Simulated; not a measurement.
# Li on Al(110): change of the work function, part 4 of 5

Wanted: Δφ(θ) for Li/Al(110), starting from the top site.

Plane-wave DFT, PBE, built-in PAW.

So far, work function, upper face (eV): step 2 (the clean slab) 3.99; step 3 (46 atoms, coverage 0.111 ML, cell 3x3) 2.80; step 4 (21 atoms, coverage 0.25 ML, cell 2x2) 2.14.

### Step 5. The covered slab, k-mesh 4×5×1, coverage 0.5 ML

System of this step: Li/Al(110). The cell holds 22 atoms: 20 Al and 2 Li. Cell: a = 8.100 Å, b = 5.728 Å, c = 26.249 Å, α = 90.0°, β = 90.0°, γ = 90.0°. Vacuum lies along c.

Another coverage, to see how the dipoles act on each other as their distance changes.

Contents of input.yaml:

```yaml
crystal:
  lattice:
    - [8.1, 0.0, 0.0]
    - [0.0, 5.7275649276, 0.0]
    - [0.0, 0.0, 26.2490817459]
  atoms:
    - { symbol: Al, position: [0.0, 0.0, 0.3428691368] }
    - { symbol: Al, position: [0.25, 0.25, 0.3974192824] }
    - { symbol: Al, position: [0.0, 0.0, 0.4508543951] }
    - { symbol: Al, position: [0.25, 0.25, 0.5070859147] }
    - { symbol: Al, position: [0.0, 0.0, 0.557527379] }
    - { symbol: Al, position: [0.0, 0.5, 0.3428691368] }
    - { symbol: Al, position: [0.25, 0.75, 0.3974192824] }
    - { symbol: Al, position: [0.0, 0.5, 0.4508543951] }
    - { symbol: Al, position: [0.25, 0.75, 0.5070859147] }
    - { symbol: Al, position: [0.0, 0.5, 0.557527379] }
    - { symbol: Al, position: [0.5, 0.0, 0.3428691368] }
    - { symbol: Al, position: [0.75, 0.25, 0.3974192824] }
    - { symbol: Al, position: [0.5, 0.0, 0.4508543951] }
    - { symbol: Al, position: [0.75, 0.25, 0.5070859147] }
    - { symbol: Al, position: [0.5, 0.0, 0.557527379] }
    - { symbol: Al, position: [0.5, 0.5, 0.3428691368] }
    - { symbol: Al, position: [0.75, 0.75, 0.3974192824] }
    - { symbol: Al, position: [0.5, 0.5, 0.4508543951] }
    - { symbol: Al, position: [0.75, 0.75, 0.5070859147] }
    - { symbol: Al, position: [0.5, 0.5, 0.557527379] }
    - { symbol: Li, position: [0.0, 0.0, 0.6571308632] }
    - { symbol: Li, position: [0.5, 0.5, 0.6571308632] }
kpoints:
  mp_grid: { grid: [4, 5, 1] }
hamiltonian:
  xc: pbe
scf:
  occupations: { method: fermi_dirac, width: 0.1 }
  convergence: { dr2_threshold: 1.0e-08 }
efield:
  axis: 3
  dipole_correction: true
  ramp_position: 0.97
  ramp_width: 0.06
relax:
  f_tol: 0.02
  max_steps: 60
  constraints: [{ sites: [0, 1, 5, 6, 10, 11, 15, 16] }]
output:
  bader: true
  dos: { projected: true, e_range: [-8, 4] }
  write_potential: true
  write_density: true
  volumetric_format: npy
```

Launch:

```sh
dft run input.yaml --threads 4 --pin off --max-ram 6144MiB --backend cpu --events-out ev --progress --plain --runs-dir out
```

Numbers of over 12 decimals in the logs are rounded to 6 here.

The log of the run:

```text
[...]
Crystal: 22 atoms, lattice volume = 1217.781 Å³
Basis set: ecut = 420 eV, 23891 PW (Γ), exchange–correlation on 120×80×360 points (8 copies of the dense FFT grid, shifted against one another)
Bands: 55, of which v1, the nominal top of the filled ones, is band 33 counted from 1 (32 counted from 0)
Symmetry: 8 space group operations
[...]
2     Al     -0.0451     0.0005
     3     Al     -0.0053     0.0003
     4     Al     -0.5259     0.0007
     5     Al      0.0285     0.0000
     6     Al     -0.0055     0.0000
     7     Al     -0.0501     0.0000
[...]
18     Al     -0.0053     0.0003
    19     Al     -0.5259     0.0007
    20     Li      0.7185     0.0003
    21     Li      0.7185     0.0003
  estimated error of the sums over rays = 3.6e-4 e
[key lines of the parts left out:]
SCF converged after 8 iterations
Free energy (F): -11153.092136 eV
Fermi energy:    0.085049 eV
Dipole field:    D = 0.060982 V/Å  (p = 0.410401 e·Å, saw-weighted, corrected)
Work function:   Φ+ = 2.3789 eV   Φ− = 3.9796 eV
```

Run time: 2 min. Hardware: 4 threads of Intel Xeon 6975P-C (Granite Rapids), shared host; peak memory 2 GiB; 7.7 min of CPU time.

Step by step:

```
step  energy less that of the first step (eV)  largest force component (eV/Å)
   1                                   0.0000                          0.2595
   2                                  -0.0471                          0.0911
   3                                  -0.0581                          0.0262
   4                                  -0.0590                          0.0118
```

Forces are held to the 8 operations that the run works with; a distortion that breaks them can't arise in this run.

The atoms that moved most (Å):

```
atom     dx     dy      dz  length
Al15  0.000  0.000   0.176   0.176
Al10  0.000  0.000   0.176   0.176
Li21  0.000  0.000  -0.132   0.132
Li22  0.000  0.000  -0.132   0.132
 Al5  0.000  0.000  -0.093   0.093
Al20  0.000  0.000  -0.093   0.093
Al13  0.000  0.000   0.042   0.042
 Al8  0.000  0.000   0.042   0.042
```

The relaxed structure:

```cif
data_structure
_symmetry_space_group_name_H-M 'P 1'
_symmetry_Int_Tables_number 1
_cell_length_a 8.1000
_cell_length_b 5.7276
_cell_length_c 26.2491
_cell_angle_alpha 90.000
_cell_angle_beta 90.000
_cell_angle_gamma 90.000
_cell_volume 1217.78
loop_
_atom_site_label
_atom_site_type_symbol
_atom_site_fract_x
_atom_site_fract_y
_atom_site_fract_z
_atom_site_occupancy
Al1 Al 0.00000 0.00000 0.34287 1
Al2 Al 0.25000 0.25000 0.39742 1
Al3 Al 0.00000 0.00000 0.45000 1
Al4 Al 0.25000 0.25000 0.50772 1
Al5 Al 0.00000 0.00000 0.55397 1
Al6 Al 0.00000 0.50000 0.34287 1
Al7 Al 0.25000 0.75000 0.39742 1
Al8 Al 0.00000 0.50000 0.45245 1
Al9 Al 0.25000 0.75000 0.50772 1
Al10 Al 0.00000 0.50000 0.56424 1
Al11 Al 0.50000 0.00000 0.34287 1
Al12 Al 0.75000 0.25000 0.39742 1
Al13 Al 0.50000 0.00000 0.45245 1
Al14 Al 0.75000 0.25000 0.50772 1
Al15 Al 0.50000 0.00000 0.56424 1
Al16 Al 0.50000 0.50000 0.34287 1
Al17 Al 0.75000 0.75000 0.39742 1
Al18 Al 0.50000 0.50000 0.45000 1
Al19 Al 0.75000 0.75000 0.50772 1
Al20 Al 0.50000 0.50000 0.55397 1
Li21 Li 0.00000 0.00000 0.65211 1
Li22 Li 0.50000 0.50000 0.65211 1
```

The density of states has structure finer than the step of the table below, so its rows give means over 0.5 eV, whole bins alone (the curve runs from -8 to 1.98 eV). Peaks (eV: height): -1.47: 16.1, -1.14: 16.1, -0.12: 17.5, 0.24: 27.3, 0.60: 16.3, 1.38: 17.5, 1.77: 18.9.

The density of states by energy, zero at the Fermi level; means over each step:

```
energy (eV)  density of states (states/eV a cell)
       -7.5                                  4.31
       -7.0                                  3.80
       -6.5                                  4.62
       -6.0                                  5.89
       -5.5                                  7.22
       -5.0                                  5.44
       -4.5                                  6.14
       -4.0                                  6.91
       -3.5                                  7.89
       -3.0                                  6.16
       -2.5                                  10.8
       -2.0                                  8.95
       -1.5                                  7.43
       -1.0                                  10.6
       -0.5                                  6.79
        0.0                                  12.4
        0.5                                  13.4
        1.0                                  12.3
        1.5                                  11.5
```

The relaxation took 4 steps and lowered the energy by 0.059 eV; the largest force on the free atoms ends at 0.012 eV/Å.

The covered face has 2.38 eV, -1.62 eV against the clean one; the bare back face has moved by -0.01 eV, a measure of how thin the slab is.

### Step 6. Adsorbate added, k-mesh 8×10×1, coverage 1 ML

System of this step: Li/Al(110). The cell holds 6 atoms: 5 Al and 1 Li. Its edges and angles: a = 4.050 Å, b = 2.864 Å, c = 26.249 Å, α = 90.0°, β = 90.0°, γ = 90.0°. Vacuum lies along c.

Another coverage, to see how the dipoles act on each other as their distance changes.

input.yaml, the sections that differ from step 5:

```yaml
crystal:
  lattice:
    - [4.05, 0.0, 0.0]
    - [0.0, 2.8637824638, 0.0]
    - [0.0, 0.0, 26.2490817459]
  atoms:
    - { symbol: Al, position: [0.0, 0.0, 0.3428691368] }
    - { symbol: Al, position: [0.5, 0.5, 0.3974192824] }
    - { symbol: Al, position: [0.0, 0.0, 0.4508543951] }
    - { symbol: Al, position: [0.5, 0.5, 0.5070859147] }
    - { symbol: Al, position: [0.0, 0.0, 0.557527379] }
    - { symbol: Li, position: [0.0, 0.0, 0.6571308632] }
kpoints:
  mp_grid: { grid: [8, 10, 1] }
relax:
  f_tol: 0.02
  max_steps: 60
  constraints: [{ sites: [0, 1] }]
output:
  bader: true
  write_potential: true
  write_density: true
  volumetric_format: npy
# hamiltonian, scf, efield: as in step 5
```

The log of the run:

```text
[...]
Crystal: 6 atoms, lattice volume = 304.445 Å³
Basis set: ecut = 420 eV, 5987 PW (Γ), exchange–correlation on 60×40×360 points (8 copies of the dense FFT grid, shifted against one another)
Bands: 15, of which v1, the nominal top of the filled ones, is band 9 counted from 1 (8 counted from 0)
Symmetry: 4 space group operations
[...]
- { symbol: Al, position: [0.0, 0.0, 0.559100] }
    - { symbol: Li, position: [0.0, 0.0, 0.662825] }
--- Bader charges: 6 sites ---
  site symbol  charge [e]  shift [e]
     0     Al      0.0411     0.0000
     1     Al     -0.0082     0.0000
     2     Al     -0.0576     0.0000
     3     Al     -0.0178     0.0000
     4     Al     -0.5386     0.0002
     5     Li      0.5811     0.0008
  estimated error of the sums over rays = 2.6e-4 e
[key lines of the parts left out:]
SCF converged after 8 iterations
Free energy (F): -2890.517940 eV
Fermi energy:    -0.114196 eV
Dipole field:    D = 0.023167 V/Å  (p = 0.038979 e·Å, saw-weighted, corrected)
Work function:   Φ+ = 3.4211 eV   Φ− = 4.0292 eV
```

Wall time 23 s (4 threads); peak memory 0.65 GiB.

The steps of the relaxation:

```
step  energy less that of the first step (eV)  largest force component (eV/Å)
   1                                   0.0000                          0.1933
   2                                  -0.0117                          0.0111
```

The run keeps the 4 symmetry operations that it works with, so distortions that break them were not tested.

The atoms that moved most (Å):

```
atom     dx     dy     dz  length
 Li6  0.000  0.000  0.149   0.149
 Al5  0.000  0.000  0.041   0.041
 Al4  0.000  0.000  0.010   0.010
 Al3  0.000  0.000  0.010   0.010
```

Final coordinates:

```xyz
6
Lattice="4.0500 0.0000 0.0000 0.0000 2.8638 0.0000 0.0000 0.0000 26.2491" Properties=species:S:1:pos:R:3
Al    0.0000    0.0000    9.0000
Al    2.0250    1.4319   10.4319
Al    0.0000    0.0000   11.8442
Al    2.0250    1.4319   13.3207
Al    0.0000    0.0000   14.6759
Li    0.0000    0.0000   17.3986
```

Running mean over 1.432 Å of the planar mean; the ramp of the sawtooth is left out. The electron's electrostatic potential energy less the Fermi level by z:

```
z (Å)  electron's electrostatic potential energy less the Fermi level (eV)
  3.5                                                                 4.03
  4.0                                                                 4.03
  4.5                                                                 4.03
  5.0                                                                 4.03
  5.5                                                                 4.02
  6.0                                                                 3.99
  6.5                                                                 3.91
  7.0                                                                 3.63
  7.5                                                                 2.72
  8.0                                                                0.694
  8.5                                                                -1.65
  9.0                                                                -3.63
  9.5                                                                -4.46
 10.0                                                                -4.65
 10.5                                                                -4.73
 11.0                                                                -4.78
 11.5                                                                -4.75
 12.0                                                                -4.60
 12.5                                                                -4.54
 13.0                                                                -4.60
 13.5                                                                -4.84
 14.0                                                                -4.84
 14.5                                                                -4.29
 15.0                                                                -2.42
 15.5                                                               -0.102
 16.0                                                                 1.60
 16.5                                                                 1.23
 17.0                                                               -0.569
 17.5                                                                -1.38
 18.0                                                               -0.409
 18.5                                                                 1.37
 19.0                                                                 2.47
 19.5                                                                 3.00
 20.0                                                                 3.25
 20.5                                                                 3.35
 21.0                                                                 3.39
 21.5                                                                 3.41
 22.0                                                                 3.42
 22.5                                                                 3.42
 23.0                                                                 3.42
```

The relaxation took 2 steps and lowered the energy by 0.012 eV; the largest force on the free atoms ends at 0.011 eV/Å.

The covered face has 3.42 eV, -0.57 eV against the clean one; the bare back face has moved by +0.04 eV, a measure of how thin the slab is.

### Step 7. Work function against coverage

This step: plane-wave DFT, PBE, built-in PAW; work function against coverage.

The runs are now put side by side.

Numbers from this step:

- work function of the clean face: 3.995 eV
- largest change of the work function: -1.859 eV

Work function of the covered face against coverage:

```
coverage (adsorbates/nm²)  work function of the covered face (eV)
                     0.00                                    3.99
                     0.96                                    2.80
                     2.16                                    2.14
                     4.31                                    2.38
                     8.62                                    3.42
```

The dipole per adsorbate comes from the change of the cell's dipole. Coverage, by row:

```
coverage (1/nm²)  coverage (ML)  work function (eV)  change (eV)  dipole per adsorbate, positive end outwards (debye)  mean height of the added atoms over the highest substrate atom (Å)
          0.9579         0.1111               2.805        -1.19                                                3.258                                                               2.372
           2.155           0.25               2.136       -1.859                                                2.265                                                               2.232
           4.311            0.5               2.379       -1.616                                                0.987                                                               2.307
           8.622              1               3.421      -0.5739                                                0.188                                                               2.723
```

### Step 8. The slab at 0.25 ML, atoms frozen

This step: plane-wave DFT, PBE, built-in PAW.

System of this step: Li/Al(110). The cell holds 21 atoms: 20 Al and 1 Li. Its edges and angles: a = 8.100 Å, b = 5.728 Å, c = 26.249 Å, α = 90.0°, β = 90.0°, γ = 90.0°. Vacuum lies along c.

To see where the charge goes, the covered slab, the bare substrate and the adsorbate layer are each run at the same frozen positions and on the same grid.

Contents of input.yaml:

```yaml
crystal:
  lattice:
    - [8.1, 0.0, 0.0]
    - [0.0, 5.7275649276, 0.0]
    - [0.0, 0.0, 26.2490817459]
  atoms:
    - { symbol: Al, position: [0.0, 0.0, 0.3428691368] }
    - { symbol: Al, position: [0.25, 0.25, 0.3974192824] }
    - { symbol: Al, position: [0.0, 0.0, 0.4491415527] }
    - { symbol: Al, position: [0.2501088856, 0.2528356411, 0.507404536] }
    - { symbol: Al, position: [0.0, 0.0, 0.5519851175] }
    - { symbol: Al, position: [0.0, 0.5, 0.3428691368] }
    - { symbol: Al, position: [0.25, 0.75, 0.3974192824] }
    - { symbol: Al, position: [0.0, 0.5, 0.4521769486] }
    - { symbol: Al, position: [0.2501088856, 0.7471643589, 0.507404536] }
    - { symbol: Al, position: [0.0, 0.5, 0.5634431213] }
    - { symbol: Al, position: [0.5, 0.0, 0.3428691368] }
    - { symbol: Al, position: [0.75, 0.25, 0.3974192824] }
    - { symbol: Al, position: [0.5, 0.0, 0.4515022825] }
    - { symbol: Al, position: [0.7498911144, 0.2528356411, 0.507404536] }
    - { symbol: Al, position: [0.5, 0.0, 0.5583559827] }
    - { symbol: Al, position: [0.5, 0.5, 0.3428691368] }
    - { symbol: Al, position: [0.75, 0.75, 0.3974192824] }
    - { symbol: Al, position: [0.5, 0.5, 0.4512887963] }
    - { symbol: Al, position: [0.7498911144, 0.7471643589, 0.507404536] }
    - { symbol: Al, position: [0.5, 0.5, 0.558638553] }
    - { symbol: Li, position: [0.0, 0.0, 0.6484819304] }
kpoints:
  mp_grid: { grid: [4, 5, 1] }
hamiltonian:
  xc: pbe
scf:
  occupations: { method: fermi_dirac, width: 0.1 }
  convergence: { dr2_threshold: 1.0e-08 }
efield:
  axis: 3
  dipole_correction: true
  ramp_position: 0.97
  ramp_width: 0.06
output:
  write_potential: true
  write_density: true
  volumetric_format: npy
```

The log of the run:

```text
[...]
Crystal: 21 atoms, lattice volume = 1217.781 Å³
Basis set: ecut = 420 eV, 23891 PW (Γ)
Bands: 53, of which v1, the nominal top of the filled ones, is band 32 counted from 1 (31 counted from 0)
Symmetry: 4 space group operations
[...]
k-points: 9 of 20
[...]
SCF iter   1: F=—  HF=-10948.855793 eV  |F-HF|=—  |Δ(HF+E_count)|=         —  Δρ=1.61e-3  dr2=8.05e-1  ethr=1.77e-3  p=0.511 e·Å  D=7.59e-2 V/Å  ΔV_dip=-1.99 eV  dr2_dipole=3.02e-1  V_vac-E_F(+/−)=1.95/3.95 eV  ⟨swp⟩=19.8  Hψ=4057  notcnv=0  defer=2
[...]
SCF iter   9: F=-10948.819405 eV  HF=-10948.819405 eV  |F-HF|=1.29e-9  |Δ(HF+E_count)|=   2.37e-8  Δρ=1.70e-7  dr2=1.79e-9  ethr=1.59e-11  p=0.471 e·Å  D=7.00e-2 V/Å  ΔV_dip=-1.84 eV  dr2_dipole=1.59e-10  V_vac-E_F(+/−)=2.14/3.97 eV  ⟨swp⟩=21.1  Hψ=1900  notcnv=0
SCF 1 converged in 9 iterations: F = -10948.819405 eV  dr2 = 1.79e-9
[...]
SCF converged after 9 iterations
Free energy (F): -10948.819405 eV
[...]
Internal energy: -10948.481227 eV  (E = F + TS)
E sigma→0 (E₀):  -10948.650316 eV
Entropy (-TS):   -0.338179 eV (-16.104 meV/atom)
Fermi energy:    0.067203 eV
Dipole field:    D = 0.069967 V/Å  (p = 0.470870 e·Å, saw-weighted, corrected)
Work function:   Φ+ = 2.1358 eV   Φ− = 3.9724 eV
[...]
--- Band table (eV; the first three rows and the last of 9) ---
  k-point 0: bands = [... 28 lower, -0.9501, -0.8198, -0.7476, -0.1425, 0.1828, 0.4420, 0.4614, 0.7229, ... 17 higher]
  k-point 1: bands = [... 28 lower, -0.7192, -0.6863, -0.6513, -0.0274, 0.0256, 0.0467, 0.2315, 0.5467, ... 17 higher]
  k-point 2: bands = [... 28 lower, -0.2548, -0.1637, -0.0106, 0.2786, 0.4970, 0.5260, 0.6041, 0.6671, ... 17 higher]
  k-point 8: bands = [... 28 lower, -0.8309, -0.0543, 0.0609, 0.2711, 0.3035, 0.3257, 0.5170, 1.0653, ... 17 higher]
```

The job ended after 22 s (4 threads; peak memory 1.9 GiB; 81 s of CPU time).

Numbers from this step:

```
energy at zero smearing        : -10948.6503 eV
work function, upper face      : 2.136 eV
work function, lower face      : 3.972 eV
dipole along the normal        : 0.4709 e·Å
step between the vacuum levels : -1.837 eV
```

The work function of the upper face is 2.14 eV.

(Part 4 of 5 ends here.)

[Logs are printed without paths, hosts, clocks, repeated set-up lines and the standing remarks that a program may print on its own settings, such as how far it seeks lower states.]

[Hosts, paths, dates, database ids (printed as entryN), source tags and the programs' standing remarks are cut or masked in the printed files.]

[Maps of the electrostatic potential energy from the program leave out the sawtooth potential of an applied field or a dipole correction, so their vacuum need not be flat; planar profiles and work functions include it.]

[The density of states shown here was stored with 400 of the rows of the run's finer table, so its peaks can read low, often by over a quarter, or be missed, and its means over a window can be off by a tenth or more.]
